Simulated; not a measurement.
# Vibrations at V_B-H4 in BN (F-43m)

Aim: the vibrational modes that V_B-H4 brings to BN (F-43m) at charge +1. Model: a cell of 64 host atoms with 1 B taken out and 4 H put in, relaxed beforehand.

Main program and level: unnamed code; plane-wave PAW DFT, r2SCAN; finite-displacement force constants among the atoms nearest to a defect, the others at rest.

## 1. Set-up

The cell holds 67 atoms: 31 B, 32 N and 4 H. Its edges and angles: a = 7.219 Å, b = 7.219 Å, c = 7.219 Å, α = 90.0°, β = 90.0°, γ = 90.0°. It derives from BN (space group F-43m). Nearest the centre at fractional (0.500, 0.500, 0.500): H65 at 0.81 Å, H66 at 0.82 Å, H64 at 0.85 Å, H67 at 0.87 Å, N53 at 1.75 Å, N8 at 1.75 Å, N31 at 1.76 Å, N46 at 1.76 Å. The cell carries charge +1.

As a file:

```xyz
67
Lattice="7.2195 0.0000 0.0000 0.0000 0.0000 -7.2195 0.0000 7.2195 0.0000" Properties=species:S:1:pos:R:3 pbc="T T T"
B    -0.0008   -0.0001    0.0031
B    -0.0056    1.7974   -1.7944
B     1.7962    1.7965    0.0087
B     1.8028   -0.0027   -1.8002
N     0.8709    2.7022   -0.8691
N     0.8989    0.8960   -2.7052
N     2.7071    0.8913   -0.8924
N     2.5914    2.6192   -2.5818
B    -0.0143    3.6096    0.0144
B     0.0055    5.4226   -1.7944
B     1.7969    5.4227   -0.0031
B     1.7383    3.6036   -1.7356
N     0.9027    6.3201   -0.9003
N     0.9004    4.5075   -2.6986
N     2.7012    4.5081   -0.8983
N     2.7091    6.3108   -2.7078
B     0.0135    0.0006   -3.6067
B     0.0023    1.8002   -5.4145
B     1.7732    1.7829   -3.6131
B     1.7981    0.0036   -5.4170
N     0.9039    2.7129   -4.5120
N     0.8996    0.9014   -6.3131
N     2.7078    0.9030   -4.5110
N     2.7077    2.7035   -6.3167
B    -0.0007    3.6096   -3.6052
B    -0.0049    5.4181   -5.4168
B     1.7758    5.4409   -3.6030
B     1.7612    3.6116   -5.4607
N     0.8952    6.3227   -4.5090
N     0.8820    4.5133   -6.3309
N     2.6011    4.6207   -4.6360
N     2.7041    6.3383   -6.3355
B     3.6090   -0.0029   -0.0085
B     3.6135    1.7767   -1.7644
B     5.4172    1.8001    0.0003
B     5.4201    0.0038   -1.7952
N     4.5137    2.7115   -0.9011
N     4.5130    0.9017   -2.7040
N     6.3160    0.9018   -0.8973
N     6.3183    2.7029   -2.7066
B     3.6073    3.6091    0.0032
B     3.6044    5.4411   -1.7764
B     5.4180    5.4170    0.0066
B     5.4593    3.6095   -1.7640
N     4.5112    6.3210   -0.8934
N     4.6386    4.6227   -2.6051
N     6.3299    4.5125   -0.8826
N     6.3418    6.3418   -2.7010
B     3.6106   -0.0009   -3.6079
B     3.6109    1.7478   -5.4645
B     5.4661    1.7474   -3.6083
B     5.4226   -0.0071   -5.4204
N     4.6059    2.5710   -4.6036
N     4.5137    0.8799   -6.3392
N     6.3415    0.8804   -4.5111
N     6.3133    2.7084   -6.3108
B     3.6052    5.4652   -5.4612
B     5.4694    5.4717   -3.6017
B     5.4300    3.6193   -5.4274
N     4.5134    6.3203   -4.5097
N     4.5054    4.5142   -6.3098
N     6.3133    4.5158   -4.5028
N     6.3173    6.3151   -6.3158
H     3.0678    3.3676   -3.0018
H     3.2323    4.0178   -4.2000
H     4.2206    4.0574   -3.2839
H     3.9473    2.8851   -3.9444
```

The cell's shortest repeat is 7.2 Å.

## 2. Vibrational modes, charge +1

Displacing only the atoms next to the defect is far cheaper than the whole cell and serves for modes that stay there; each atom costs up to six self-consistent solves.

The 14 atoms nearest to the defect's starting centre are displaced in turn, the others stay at rest.

The choice cuts a shell of neighbours at 2.62 Å, so modes on the outermost atoms depend on the cut, which can also split degenerate modes.

Contents of phon.qp1/input.yaml:

```yaml
crystal:
  lattice:
    - [7.21946078, 0.0, 0.0]
    - [0.0, 0.0, -7.21946078]
    - [0.0, 7.21946078, 0.0]
  atoms:
    - { symbol: B, position: [-0.0001143833, -0.00043229538, -1.163595e-05] }
    - { symbol: B, position: [-0.00078250236, 0.24854812937, 0.24896901075] }
    - { symbol: B, position: [0.24879339482, -0.00120169902, 0.24884389734] }
    - { symbol: B, position: [0.24972045319, 0.24935899755, -0.00037101788] }
    - { symbol: "N", position: [0.12063049185, 0.12037768379, 0.3742974011] }
    - { symbol: "N", position: [0.12451470797, 0.37471223, 0.12410252039] }
    - { symbol: "N", position: [0.37497635419, 0.12361450092, 0.12346234686] }
    - { symbol: "N", position: [0.35894502786, 0.35762018751, 0.36280090289] }
    - { symbol: B, position: [-0.00197824498, -0.00199314486, 0.49997801139] }
    - { symbol: B, position: [0.00076430351, 0.24854990747, 0.75110866898] }
    - { symbol: B, position: [0.24889291554, 0.00042450967, 0.7511168424] }
    - { symbol: B, position: [0.24077520007, 0.24039915413, 0.4991478787] }
    - { symbol: "N", position: [0.12504112695, 0.12470958189, 0.8754309914] }
    - { symbol: "N", position: [0.12472107896, 0.37379396507, 0.624359145] }
    - { symbol: "N", position: [0.37415471476, 0.1244342652, 0.62443430994] }
    - { symbol: "N", position: [0.37524383126, 0.3750744774, 0.87413243935] }
    - { symbol: B, position: [0.00186789566, 0.49957815601, 7.899991e-05] }
    - { symbol: B, position: [0.00031247625, 0.74998131769, 0.24934829217] }
    - { symbol: B, position: [0.2456069927, 0.50046917775, 0.24695438605] }
    - { symbol: B, position: [0.24906626903, 0.7503306953, 0.00050121079] }
    - { symbol: "N", position: [0.12520112347, 0.62498081162, 0.37577777267] }
    - { symbol: "N", position: [0.12461355972, 0.87444945828, 0.12486285262] }
    - { symbol: "N", position: [0.37507125267, 0.62484478466, 0.12507351073] }
    - { symbol: "N", position: [0.37505695266, 0.87495440621, 0.37446886433] }
    - { symbol: B, position: [-9.118716e-05, 0.4993753145, 0.49997558436] }
    - { symbol: B, position: [-0.00067283867, 0.75031107768, 0.75048361322] }
    - { symbol: B, position: [0.24596782088, 0.49907036287, 0.753640368] }
    - { symbol: B, position: [0.24395306287, 0.75638959624, 0.50025498906] }
    - { symbol: "N", position: [0.12399547947, 0.62456604708, 0.87578677618] }
    - { symbol: "N", position: [0.1221677932, 0.87691588983, 0.62515526709] }
    - { symbol: "N", position: [0.3602913333, 0.64214992984, 0.64002833534] }
    - { symbol: "N", position: [0.37456215836, 0.87756247881, 0.87794982042] }
    - { symbol: B, position: [0.49989700156, 0.00117507173, -0.00040554922] }
    - { symbol: B, position: [0.50052496998, 0.24439067731, 0.24609744962] }
    - { symbol: B, position: [0.75035550301, -3.614851e-05, 0.24934272582] }
    - { symbol: B, position: [0.75076626511, 0.24865541592, 0.00052939677] }
    - { symbol: "N", position: [0.62520717727, 0.12480995118, 0.37557581554] }
    - { symbol: "N", position: [0.62511695151, 0.37454181535, 0.12489493447] }
    - { symbol: "N", position: [0.87485231552, 0.1242912755, 0.12491289787] }
    - { symbol: "N", position: [0.87518266208, 0.37490177982, 0.37439135104] }
    - { symbol: B, position: [0.49966692098, -0.00044029647, 0.49991720427] }
    - { symbol: B, position: [0.49925629991, 0.24605747532, 0.75367542618] }
    - { symbol: B, position: [0.75047772824, -0.00091093723, 0.75033553913] }
    - { symbol: B, position: [0.7561866392, 0.24434467303, 0.49996746265] }
    - { symbol: "N", position: [0.62487065423, 0.12375227734, 0.87555252092] }
    - { symbol: "N", position: [0.64251553586, 0.36084815088, 0.64031093724] }
    - { symbol: "N", position: [0.8767775707, 0.12224608648, 0.62504361487] }
    - { symbol: "N", position: [0.87843387741, 0.37412399412, 0.87843555896] }
    - { symbol: B, position: [0.50012273453, 0.49975276095, -0.0001275041] }
    - { symbol: B, position: [0.50015725397, 0.75690950327, 0.24209995479] }
    - { symbol: B, position: [0.75714031657, 0.4998048773, 0.24203846482] }
    - { symbol: B, position: [0.75111354942, 0.75081084471, -0.00098847743] }
    - { symbol: "N", position: [0.63797943601, 0.63766890122, 0.35611667684] }
    - { symbol: "N", position: [0.62520961875, 0.87806705861, 0.12187679898] }
    - { symbol: "N", position: [0.87839494108, 0.62485783596, 0.12194974333] }
    - { symbol: "N", position: [0.87448553096, 0.87413435281, 0.37514954792] }
    - { symbol: B, position: [0.49937499326, 0.75644890481, 0.75700463171] }
    - { symbol: B, position: [0.75759034791, 0.49888120903, 0.75790550441] }
    - { symbol: B, position: [0.75212866347, 0.7517671971, 0.50133176157] }
    - { symbol: "N", position: [0.62517047546, 0.6246521625, 0.87545082356] }
    - { symbol: "N", position: [0.62405903439, 0.8740026111, 0.62528730623] }
    - { symbol: "N", position: [0.87448759002, 0.62370372788, 0.62550069645] }
    - { symbol: "N", position: [0.87504316596, 0.87482337662, 0.87473641236] }
    - { symbol: H, position: [0.42493355433, 0.41578967537, 0.46646723731] }
    - { symbol: H, position: [0.44771953963, 0.58176087539, 0.55652756792] }
    - { symbol: H, position: [0.58460975195, 0.45487179498, 0.56201562555] }
    - { symbol: H, position: [0.54676411446, 0.54635239114, 0.39962128029] }
  host:
    repeats: [2, 2, 2]
    atoms:
      - { symbol: B, position: [0.0, 0.0, 0.0] }
      - { symbol: B, position: [0.0, 0.5, 0.5] }
      # ... 6 more atoms of the perfect host
total_charge: 1
basis:
  ecutwfc: 500
  xc_grid: 2
hamiltonian:
  xc: r2scan
kpoints:
  mp_grid: { grid: [1, 1, 1] }
scf:
  occupations: { method: fermi_dirac, width: 0.01 }
  max_iter: 80
output: {}
checkpoint:
  read: "../qp1.relax_smeared.run"
  write: "../phon.qp1.run"
  compress: false
  write_wavefunctions: false
  write_every: 100000
phonons:
  supercell: [1, 1, 1]
  displaced_sites: [7, 18, 26, 30, 33, 41, 43, 45, 52, 58, 63, 64, 65, 66]
```

On the command line:

```
$ dft run input.yaml --threads 4 --pin off --max-ram 8478MiB --backend cpu --events-out ev --progress --plain --runs-dir out
```

Numbers of over 12 decimals in the logs are rounded to 6 here.

Output:

```text
[... repeated set-up lines and file paths are left out, and long positions are rounded to six places ...]
Warning: basis.xc_grid 2: finite-displacement phonons take 5 at the least, and a number is run as typed, so the frequencies can be off [figures from the program's tests cut]
Engine: dft, x86_64-unknown-linux-gnu
Pseudopotentials: kind: paw
Pseudopotential: B, paw, valence charge 3, recommended cutoff 500 eV (meta_gga), B.paw
Pseudopotential: N, paw, valence charge 5, recommended cutoff 500 eV (meta_gga), N.paw
Pseudopotential: H, paw, valence charge 1, recommended cutoff 500 eV (meta_gga), H.paw
Functional definition: r2SCAN
  parameter k0 = 0.174
  parameter k1 = 0.065
  parameter a1 = 4.9479
  exchange = r2scan_x(k0 = k0, k1 = k1, a1 = a1)
  correlation = r2scan_c
Crystal: 67 atoms, lattice volume = 376.283 Å³
Basis set: ecut = 500 eV, 9627 PW (Γ), exchange–correlation on 108×108×108 points (8 copies of the dense FFT grid, shifted against one another)
Bands: 195, of which v1, the nominal top of the filled ones, is band 128 counted from 1 (127 counted from 0)
Symmetry: 1 space group operations
k-points: 1
Non-local potential: B, projectors of the file, l = 0: 2, l = 1: 2, l = 2: 1
Non-local potential: N, projectors of the file, l = 0: 2, l = 1: 2, l = 2: 1
Non-local potential: H, projectors of the file, l = 0: 2, l = 1: 1
PAW form: soft (Blöchl's): semilocal exchange-correlation on the pseudo side does not see the compensation charge
PAW frozen core: B, regenerated for the run's functional (the file was generated under x = pbe(κ = 0.804, μ = 0.219515), c = pbe(β = 0.066725))
PAW frozen core: N, regenerated for the run's functional (the file was generated under x = pbe(κ = 0.804, μ = 0.219515), c = pbe(β = 0.066725))
PAW one-centre angular grid: B, 302 points (default); XC on 160 Gauss nodes
PAW one-centre angular grid: N, 302 points (default); XC on 160 Gauss nodes
PAW one-centre angular grid: H, 302 points (default); XC on 160 Gauss nodes
Initial density: read from a saved state, or passed on in memory by an earlier SCF of this step, an earlier step, the calling program or the single point that the run made first
Initial wavefunctions: those read from a saved state, or passed on in memory by an earlier step or the calling program
Functional: x = r2scan, c = r2scan; τ floored in thin density (d = 2e-4 eV/Å³)
iter 1 solved again at ethr=1.00e-12 eV; its pass at ethr=3.10e-3 eV (dr2=9.46e-10 eV) is discarded
SCF iter   1: F=—  HF=-17320.546985 eV  |F-HF|=—  |Δ(HF+E_count)|=         —  Δρ=8.46e-7  dr2=8.96e-10  dr2_τ=2.60e-10  ethr=1.00e-12  ⟨swp⟩=2.0  Hψ=656  notcnv=0
preconditioner: auto → Resta (q_TF=auto, 2.559 Å⁻¹)  ε∞=3.5  [insulator: Δε(μ)=5.102 eV  Ē_g=19.191 eV  σ=0.010 eV  W_gap=1.00  n_scr=92 (ndim 8)  ℏωp=30.6 eV  f_vac=0.000  D(μ)=0.00/eV (n_scr^D=0)  ε∞_Penn≈3.5]
SCF iter   2: F=—  HF=-17320.546985 eV  |F-HF|=—  |Δ(HF+E_count)|=  9.71e-10  Δρ=4.94e-7  dr2=3.15e-10  dr2_τ=1.14e-10  ethr=1.00e-12  ⟨swp⟩=1.0  Hψ=195  notcnv=0
SCF iter   3: F=—  HF=-17320.546985 eV  |F-HF|=—  |Δ(HF+E_count)|=  5.97e-10  Δρ=8.71e-8  dr2=2.77e-11  dr2_τ=6.92e-11  ethr=1.00e-12  ⟨swp⟩=4.0  Hψ=650  notcnv=0
SCF iter   4: F=-17320.546985 eV  HF=-17320.546985 eV  |F-HF|=3.64e-12  |Δ(HF+E_count)|=  6.18e-11  Δρ=2.32e-8  dr2=2.41e-12  dr2_τ=7.66e-12  ethr=1.00e-12  ⟨swp⟩=3.0  Hψ=455  notcnv=0
SCF 1 converged in 4 iterations: F = -17320.546985 eV  dr2 = 2.41e-12
[...]
SCF 2 converged in 2 iterations: F = -17320.546985 eV  dr2 = 4.96e-13
[...]
SCF 3 converged in 7 iterations: F = -17320.546878 eV  dr2 = 2.18e-12
[...]
SCF 4 converged in 4 iterations: F = -17320.546878 eV  dr2 = 6.58e-13
[...]
SCF 5 converged in 7 iterations: F = -17320.546879 eV  dr2 = 1.83e-12
[...]
SCF 6 converged in 4 iterations: F = -17320.546877 eV  dr2 = 6.18e-13
[...]
SCF 10 converged in 4 iterations: F = -17320.546876 eV  dr2 = 5.99e-13
[...]
SCF 11 converged in 7 iterations: F = -17320.546878 eV  dr2 = 1.70e-12
[...]
SCF 12 converged in 4 iterations: F = -17320.546878 eV  dr2 = 6.62e-13
[...]
SCF 13 converged in 7 iterations: F = -17320.546877 eV  dr2 = 2.41e-12
[...]
SCF 14 converged in 4 iterations: F = -17320.546879 eV  dr2 = 6.07e-13
[...]
SCF 82 converged in 4 iterations: F = -17320.546877 eV  dr2 = 6.32e-13
[...]
SCF 83 converged in 7 iterations: F = -17320.546877 eV  dr2 = 2.66e-12
[...]
SCF 84 converged in 4 iterations: F = -17320.546880 eV  dr2 = 6.60e-13
[...]
SCF 85 converged in 7 iterations: F = -17320.546874 eV  dr2 = 2.44e-12
[...]
SCF 86 converged in 4 iterations: F = -17320.546877 eV  dr2 = 5.47e-13
SCF converged after 2 iterations
Free energy (F): -17320.546985 eV
Harris-Foulkes:  -17320.546985 eV  (|F-HF|=0.00e0)
Internal energy: -17320.546985 eV  (E = F + TS)
E sigma→0 (E₀):  -17320.546985 eV
Fermi energy:    13.549580 eV
--- Per-component energies (eV) ---
  E_band       = 679.518676
  E_kinetic    = 5986.030585
  E_local      = -5733.964314  (includes V_loc(G=0)·N_el)
  E_nonlocal   = 1785.591154
  E_hartree    = 1629.701321
  E_xc         = -2957.551591
  E_vxc        = -4096.500642  (∫ρ·V_xc dr)
  E_paw        = -6629.192901  (= ΣΔE_a)
  E_vpaw       = -745.564167  (= ΣTr[D̂ρ^β])
  E_aug_tail   = -0.001670  (compensation charges beyond the density's cutoff)
  E_vtau       = 224.525088  (kinetic-family band-sum trace: ∫τ·v_τ [+ j·A + Jᵃ·Aᵃ] dr)
  E_ewald      = -11399.641798
  E_core_change = -1.517771  (= ΣΔE_core)
  E_smearing   = -0.000000  (= −TS)
  E_closure    = -0.000000  (closes the sum)
  E_deformation_potential = 20.841219  (in the stress; not in F)
  Σ components = -17320.546985   (vs F -17320.546985, Δ=0.00e0)
--- Forces (eV/Å), atoms counted from 1 ---
  atom   1  B     -0.00019597     0.00029719     0.00025528
  atom   2  B      0.00004193     0.00008890    -0.00019144
  [... 5 atoms left out ...]
  atom   8  N      0.00044841     0.00131103    -0.00036156
  [... 10 atoms left out ...]
  atom  19  B     -0.00000559     0.00034407    -0.00089490
  [... 11 atoms left out ...]
  atom  31  N     -0.00049995     0.00041160    -0.00058160
  [... 14 atoms left out ...]
  atom  46  N      0.00048783     0.00028790     0.00093671
  [... 6 atoms left out ...]
  atom  53  N     -0.00025944     0.00094519     0.00069872
  [... 5 atoms left out ...]
  atom  59  B     -0.00085992    -0.00020403     0.00091129
  [... 4 atoms left out ...]
  atom  64  H      0.00000478    -0.00063013    -0.00084341
  atom  65  H      0.00039082    -0.00169495     0.00037030
  atom  66  H     -0.00129602    -0.00073554    -0.00028515
  atom  67  H      0.00070847     0.00019216     0.00031328
  max |Σ_I F_I| component: 3.53e-3 eV/Å
--- Band table (eV) ---
  k-point 0: bands = ["-10.5913", "-8.9310", "-8.5822", "-8.5789", [... 187 left out ...] "24.4879", "24.6380", "24.8457", "24.8537"]
--- Phonons: 84 displaced members + reference (amplitude 0.0025 Å, Σ member SCF iterations 462) ---
  symmetry images taken by strict's conditions (phonons.symmetry_images: auto; settled by no image being taken that strict refuses)
  force constants formed among 14 of 67 sites (N 7, B 18, B 26, N 30, B 33, B 41, B 43, N 45, N 52, B 58, H 63, H 64, H 65, H 66); the other 53 at rest. The modes move the named sites alone.
  the frequencies, the zero-point energy and the sums are of the block with the acoustic sum rule laid on its rows. Row sums over every site: 4.3e-2 eV/Å² at the most
  transpose residual: 3.9e-4 eV/Å²
  largest component of a force at the reference: 1.7e-3 eV/Å on a named site, 1.0e-3 eV/Å on a site at rest
  frequencies among the named sites at Γ of the cell (cm⁻¹): 299.60 337.31 524.00 626.98 635.44 641.98 698.72 726.18 737.22 746.35 749.74 760.80 782.01 788.98 874.11 889.67 893.58 917.59 930.00 935.19 943.90 945.96 949.05 958.30 967.64 980.36 990.70 1011.15 [...]
  unstable modes among the named sites: 0
  frequencies as built, with no sum rule (cm⁻¹): 299.66 337.36 524.19 627.20 635.59 642.18 698.76 726.21 737.31 746.63 749.53 760.84 782.00 789.28 874.13 889.73 893.60 917.60 930.04 935.16 943.94 945.95 948.98 958.35 967.69 980.38 990.70 1011.16 1018.52 [...]
  zero-point energy: 3.066249 eV/cell   skipped modes (ω ≤ 0): 0
  not written: the harmonic force-constant file, the file of eigenvectors (these modes' are written with the force constants), the density of states and the dispersion, which are of every site
```

Elapsed: 1.7 min, on 4 threads of AMD EPYC 9R45, shared host; peak memory 0.79 GiB.

Frequencies (cm⁻¹): 300, 337, 524, 627, 635, 642, 699, 726, 737, 746, 750, 761, 782, 789, 874, 890, 894, 918, 930, 935, 944, 946, 949, 958, 968, 980, 991, 1011, 1019, 1025, 1044, 1054, 1121, 1133, 1146, 1269, 1280, 1299, 3883, 3918, 3965, 4064.

The highest modes, neighbours within 0.3 cm⁻¹ together, with the atoms that hold the largest share of the mass-weighted motion:

```tsv
mode (cm⁻¹)	modes	mostly on	share
4064	1	3 H atoms	0.93
3965	1	2 H atoms	0.94
3918	1	H64	0.89
3883	1	H67	0.92
1299	1	4 H atoms	0.83
1280	1	4 H atoms	0.87
1269	1	4 H atoms	0.84
1146	1	3 H atoms	0.51
1133	1	3 H atoms	0.69
1121	1	4 H atoms	0.71
1054	1	2 B atoms	0.61
1044	1	5 B atoms	0.73
```

Displacements in the mode at 4064 cm⁻¹, the longest set to 1:

```tsv
atom	x	y	z
H65	0.63	-0.60	0.49
H66	-0.35	-0.42	-0.48
H64	0.16	0.19	-0.15
H67	-0.12	0.12	0.12
N31	-0.04	0.04	-0.03
N46	0.02	0.03	0.03
```

The same force constants with one atom's mass changed (harmonic; one of equivalent atoms and modes; a selection: the three modes with most weight on each atom were tried, and rows pass where the shift fits the atom's share). 0.113 u is the muon, whose zero-point motion makes the harmonic value poor.

```tsv
atom	mass (u)	new mass (u)	mode (cm⁻¹)	with the new mass (cm⁻¹)	old over new
H64	1.008	0.113	3918	11412	0.343
H64	1.008	2.014	3918	2857	1.371
H64	1.008	3.016	3918	2403	1.630
```

## 3. Summary of results

| Property | Result |
| --- | --- |
| atoms displaced | 14 |
| highest modes | 4064, 3965, 3918, 3883 cm⁻¹ |
| highest mode lies on | 3 H atoms, share 0.93 |

What this shows: The highest mode among the displaced atoms lies at 4064 cm⁻¹, with a share of 0.93 on 3 H atoms. More than 3 % above the host's highest zone-centre mode (1274 cm⁻¹, from a linear-response run of the host's unit cell, which may be at another functional or a lower cutoff, so it is good to some per cent) lie 4064 cm⁻¹ (3 H atoms), 3965 cm⁻¹ (2 H atoms), 3918 cm⁻¹ (H64), 3883 cm⁻¹ (H67). A mode above the host's spectrum can't spread into the crystal, and holding atoms can only lower the highest mode, so that one is local unless the host has higher modes off the zone centre. In the relaxed cell the nearest neighbours of H65 are N31 at 0.98 Å, H66 at 1.35 Å and H67 at 1.36 Å. The highest mode is shared by several hydrogen atoms, so no shift for one replaced atom is given for it. Limits: harmonic modes at zero temperature, the far atoms held, one cell of 67 atoms sampled at the zone centre, and r2SCAN's own bond lengths, which move frequencies by a few per cent. The run warns that the grid of the exchange–correlation energy is coarse for finite displacements.

[Logs are printed without paths, hosts, clocks, repeated set-up lines and the standing remarks that a program may print on its own settings, such as how far it seeks lower states.]

[Hosts, paths, dates, database ids (printed as entryN), source tags and the programs' standing remarks are cut or masked in the printed files.]

[For some hosts the program warned that the k-mesh of the response run may be too coarse for force constants and the static dielectric constant; such warnings are not shown here.]
